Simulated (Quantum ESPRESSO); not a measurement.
**The valence band of TaAs as photoemission sees it**

What would valence photoemission of TaAs look like, and what sets its shape? Spin–orbit coupling is left out of the bands throughout.

Calculated with Quantum ESPRESSO 7.5; DFT, PBEsol, plane waves, ultrasoft GBRV pseudopotentials, scalar-relativistic, in the first sound run; inputs show where later runs differ.

**1. The starting structure**

Symmetry: I4_1md, No. 109, tetragonal system. Conventional cell: a = 3.444 Å, b = 3.444 Å, c = 11.736 Å, α = 90.00°, β = 90.00°, γ = 90.00°. Ta has 6 As at 2.61 to 2.62 Å nearest. Nearest to As lie 6 Ta at 2.61 to 2.62 Å. Farther neighbours are not listed.

Coordinates:

```cif
data_structure
_symmetry_space_group_name_H-M 'I4_1md'
_symmetry_Int_Tables_number 109
_cell_length_a 3.4436
_cell_length_b 3.4436
_cell_length_c 11.7359
_cell_angle_alpha 90.000
_cell_angle_beta 90.000
_cell_angle_gamma 90.000
_cell_volume 139.17
loop_
_atom_site_label
_atom_site_type_symbol
_atom_site_symmetry_multiplicity
_atom_site_Wyckoff_symbol
_atom_site_fract_x
_atom_site_fract_y
_atom_site_fract_z
_atom_site_occupancy
Ta1 Ta 4 a 0.00000 0.00000 0.24997 1
As1 As 4 a 0.00000 0.00000 0.83263 1
```

**2. The base run: self-consistent run**

First the self-consistent run; potential, DOS and bands follow from it in later steps.

File scf.in:

```
&control
  calculation = 'scf'
  prefix = 'pes'
  outdir = './tmp'
  pseudo_dir = './pp'
  tprnfor = .true.
  tstress = .true.
/
&system
  ibrav = 0
  nat = 4
  ntyp = 2
  ecutwfc = 40.0
  ecutrho = 200.0
  occupations = 'smearing'
  nbnd = 30
  smearing = 'fd'
  degauss = 0.00367
/
&electrons
  conv_thr = 2.4e-08
  mixing_beta = 0.5
  electron_maxstep = 120
/
ATOMIC_SPECIES
Ta 180.9479 ta_pbesol_v1.uspp.F.UPF
As 74.9216 as_pbesol_v1.uspp.F.UPF
CELL_PARAMETERS angstrom
 -1.721813362 1.721813362 5.867941536
 1.721813362 -1.721813362 5.867941536
 1.721813362 1.721813362 -5.867941536
ATOMIC_POSITIONS crystal
Ta 0.499967300 0.499967300 0.000000000
Ta 0.249967300 0.749967300 0.500000000
As 0.082632120 0.082632120 0.000000000
As 0.832632120 0.332632120 0.500000000
K_POINTS automatic
14 14 14 0 0 0
```

Launch:

```
> OMP_NUM_THREADS=1 mpirun -n 4 pw.x -nk 4 -in scf.in > scf.out
```

Log:

```text
Program PWSCF v.7.5 starts

     This program is part of the open-source Quantum ESPRESSO suite
     for quantum simulation of materials; please cite
         "P. Giannozzi et al., J. Phys.:Condens. Matter 21 395502 (2009);
         "P. Giannozzi et al., J. Phys.:Condens. Matter 29 465901 (2017);
         "P. Giannozzi et al., J. Chem. Phys. 152 154105 (2020);
          URL
     in publications or presentations arising from this work. More details at

     Parallel version (MPI & OpenMP), running on       4 processor cores
     Number of MPI processes:                 4
     Threads/MPI process:                     1

     MPI processes distributed on     1 nodes
     27330 MiB available memory on the printing compute node when the environment starts

     Current dimensions of program PWSCF are:
     Max number of different atomic species (ntypx) = 10
     Max number of k-points (npk) =  40000
     Max angular momentum in pseudopotentials (lmaxx) =  4
     Message from routine setup:
     using ibrav=0 with symmetry is DISCOURAGED, use correct ibrav instead

     K-points division:     npool     =       4
     Subspace diagonalization in iterative solution of the eigenvalue problem:
     a serial algorithm will be used

     G-vector sticks info
     --------------------
     sticks:   dense  smooth     PW     G-vecs:    dense   smooth      PW
     Sum        1613    1303    485                22389    16073    3651

     Using Slab Decomposition

     bravais-lattice index     =            0
     lattice parameter (alat)  =      12.0056  a.u.
     unit-cell volume          =     469.5853 (a.u.)^3
     number of atoms/cell      =            4
     number of atomic types    =            2
     number of electrons       =        36.00
     number of Kohn-Sham states=           30
     kinetic-energy cutoff     =      40.0000  Ry
     charge density cutoff     =     200.0000  Ry
     scf convergence threshold =      2.4E-08
     mixing beta               =       0.5000
     number of iterations used =            8  plain     mixing
     Exchange-correlation= SLA  PW   PSX  PSC
                           (   1   4  10   8   0   0   0)

     celldm(1)=  12.005640  celldm(2)=   0.000000  celldm(3)=   0.000000
     celldm(4)=   0.000000  celldm(5)=   0.000000  celldm(6)=   0.000000

     crystal axes: (cart. coord. in units of alat)
               a(1) = (  -0.271019   0.271019   0.923633 )
               a(2) = (   0.271019  -0.271019   0.923633 )
               a(3) = (   0.271019   0.271019  -0.923633 )

     reciprocal axes: (cart. coord. in units 2 pi/alat)
               b(1) = (  0.000000  1.844890  0.541341 )
               b(2) = (  1.844890  0.000000  0.541341 )
               b(3) = (  1.844890  1.844890  0.000000 )

     PseudoPot. # 1 for Ta read from file:
     ./pp/ta_pbesol_v1.uspp.F.UPF
     Pseudo is Ultrasoft + core correction, Zval = 13.0
     Generated by new atomic code, or converted to UPF format
     Using radial grid of  921 points,  7 beta functions with:
                l(1) =   0
                l(2) =   0
                l(3) =   1
                l(4) =   1
                l(5) =   2
                l(6) =   2
                l(7) =   3
     Q(r) pseudized with  6 coefficients,  rinner =    1.300   1.300   1.300
                                                       1.300   1.300   1.300
                                                       1.300

     PseudoPot. # 2 for As read from file:
     ./pp/as_pbesol_v1.uspp.F.UPF
     Pseudo is Ultrasoft + core correction, Zval =  5.0
     Generated by new atomic code, or converted to UPF format
     Using radial grid of  875 points,  6 beta functions with:
                l(1) =   0
                l(2) =   0
                l(3) =   1
                l(4) =   1
                l(5) =   2
                l(6) =   2
     Q(r) pseudized with  8 coefficients,  rinner =    1.300   1.300   1.300
                                                       1.300   1.300

     atomic species   valence    mass     pseudopotential
     Ta               13.00   180.94790     Ta( 1.00)
     As                5.00    74.92160     As( 1.00)

      8 Sym. Ops. (no inversion) found ( 4 have fractional translation)

   Cartesian axes

     site n.     atom                  positions (alat units)
         1        Ta     tau(   1) = (   0.0000000  -0.0000000   0.9235724  )
         2        Ta     tau(   2) = (   0.2710189   0.0000000   0.4617560  )
         3        As     tau(   3) = (  -0.0000000   0.0000000   0.1526435  )
         4        As     tau(   4) = (   0.0000000   0.2710189   0.6144598  )

     number of k points=   244  Fermi-Dirac smearing, width (Ry)=  0.0037

     Number of k-points >= 100: set verbosity='high' to print them.

     Dense  grid:    22389 G-vectors     FFT dimensions: (  60,  60,  60)

     Smooth grid:    16073 G-vectors     FFT dimensions: (  60,  60,  50)

     Estimated max dynamical RAM per process >     121.08 MB

     Estimated total dynamical RAM >     467.91 MB

     Initial potential from superposition of free atoms

     starting charge      35.9975, renormalised to      36.0000

     negative rho (up, down):  1.854E-01 0.000E+00
     Starting wfcs are   34 randomized atomic wfcs

     total cpu time spent up to now is        7.5 secs

     per-process dynamical memory:    97.3 Mb

     Self-consistent Calculation

     iteration #  1     ecut=    40.00 Ry     beta= 0.50
     Davidson diagonalization with overlap
     ethr =  1.00E-02,  avg # of iterations =  4.4

     Threshold (ethr) on eigenvalues was too large:
     Diagonalizing with lowered threshold

     Davidson diagonalization with overlap
     ethr =  2.30E-04,  avg # of iterations =  3.0

     negative rho (up, down):  1.889E-01 0.000E+00

     total cpu time spent up to now is       44.3 secs

     total energy              =    -363.62130699 Ry
     estimated scf accuracy    <       0.08510327 Ry

     iteration #  2     ecut=    40.00 Ry     beta= 0.50
     Davidson diagonalization with overlap
     ethr =  2.36E-04,  avg # of iterations =  2.2

     negative rho (up, down):  1.908E-01 0.000E+00

     total cpu time spent up to now is       62.0 secs

     total energy              =    -363.63803956 Ry
     estimated scf accuracy    <       0.01562638 Ry

     iteration #  3     ecut=    40.00 Ry     beta= 0.50
     Davidson diagonalization with overlap
     ethr =  4.34E-05,  avg # of iterations =  2.8

     negative rho (up, down):  1.930E-01 0.000E+00

     total cpu time spent up to now is       78.7 secs

     total energy              =    -363.64059073 Ry
     estimated scf accuracy    <       0.00196367 Ry

     iteration #  4     ecut=    40.00 Ry     beta= 0.50
     Davidson diagonalization with overlap
     ethr =  5.45E-06,  avg # of iterations =  4.1

     negative rho (up, down):  1.935E-01 0.000E+00

     total cpu time spent up to now is       96.1 secs

     total energy              =    -363.64068302 Ry
     estimated scf accuracy    <       0.00005533 Ry

     iteration #  5     ecut=    40.00 Ry     beta= 0.50
     Davidson diagonalization with overlap
     ethr =  1.54E-07,  avg # of iterations =  3.6

     negative rho (up, down):  1.936E-01 0.000E+00

     total cpu time spent up to now is      115.7 secs

     total energy              =    -363.64069957 Ry
     estimated scf accuracy    <       0.00000299 Ry

     iteration #  6     ecut=    40.00 Ry     beta= 0.50
     Davidson diagonalization with overlap
     ethr =  8.32E-09,  avg # of iterations =  4.7

     negative rho (up, down):  1.936E-01 0.000E+00

     total cpu time spent up to now is      141.3 secs

     total energy              =    -363.64070240 Ry
     estimated scf accuracy    <       0.00000028 Ry

     iteration #  7     ecut=    40.00 Ry     beta= 0.50
     Davidson diagonalization with overlap
     ethr =  7.79E-10,  avg # of iterations =  2.7

     negative rho (up, down):  1.936E-01 0.000E+00

     total cpu time spent up to now is      160.7 secs

     End of self-consistent calculation

     Number of k-points >= 100: set verbosity='high' to print the bands.

     the Fermi energy is    14.9395 ev

!    total energy              =    -363.64070248 Ry
     estimated scf accuracy    <          6.6E-09 Ry
     smearing contrib. (-TS)   =      -0.00026271 Ry
     internal energy E=F+TS    =    -363.64043976 Ry

     The total energy is F=E-TS. E is the sum of the following terms:
     one-electron contribution =     -46.72362463 Ry
     hartree contribution      =      39.86909474 Ry
     xc contribution           =    -146.90849781 Ry
     ewald contribution        =    -209.87741206 Ry

     convergence has been achieved in   7 iterations

     negative rho (up, down):  1.936E-01 0.000E+00

     Forces acting on atoms (cartesian axes, Ry/au):

     atom    1 type  1   force =    -0.00000000    0.00000000    0.00078738
     atom    2 type  1   force =     0.00000000    0.00000000    0.00078738
     atom    3 type  2   force =    -0.00000000   -0.00000000   -0.00078738
     atom    4 type  2   force =    -0.00000000   -0.00000000   -0.00078738

     Total force =     0.001575     Total SCF correction =     0.000023

     Computing stress (Cartesian axis) and pressure

     negative rho (up, down):  1.936E-01 0.000E+00
          total   stress  (Ry/bohr**3)                   (kbar)     P=      -40.76
  -0.00025888   0.00000000  -0.00000000          -38.08        0.00       -0.00
  -0.00000000  -0.00025888  -0.00000000           -0.00      -38.08       -0.00
   0.00000000   0.00000000  -0.00031352            0.00        0.00      -46.12

     XML data file, charge density, pseudopotentials, collected wavefunctions

     Called by init_run:

     Called by electrons:

     Called by c_bands:

     Called by *egterg:

     Called by h_psi:
                                        0.00s GPU  (    2240 calls)

     General routines

     Parallel routines

=------------------------------------------------------------------------------=
   JOB DONE.
=------------------------------------------------------------------------------=
```

Run time: 2.8 min. Hardware: 4 MPI ranks of Arm Neoverse V1, shared host; 11 min of CPU time.

Numbers from this step:

```yaml
free_energy: -4947.5838 eV
fermi_energy: 14.94 eV
pressure: -4.076 GPa
```

The run ends at a pressure of -4.08 GPa, with forces up to 0.020 eV/Å.

(Continued in part 2 of 12.)

[Logs are printed without paths, hosts, clocks, repeated set-up lines and the standing remarks that a program may print on its own settings, such as how far it seeks lower states.]

[Hosts, paths, dates, database ids (printed as entryN), source tags and the programs' standing remarks are cut or masked in the printed files.]

[Maps of the electrostatic potential energy from the unnamed code leave out the sawtooth potential of an applied field or a dipole correction, so their vacuum need not be flat; work functions include it.]

[Peak lists hold at most the 14 tallest peaks of each spectrum; further lines can be left out.]
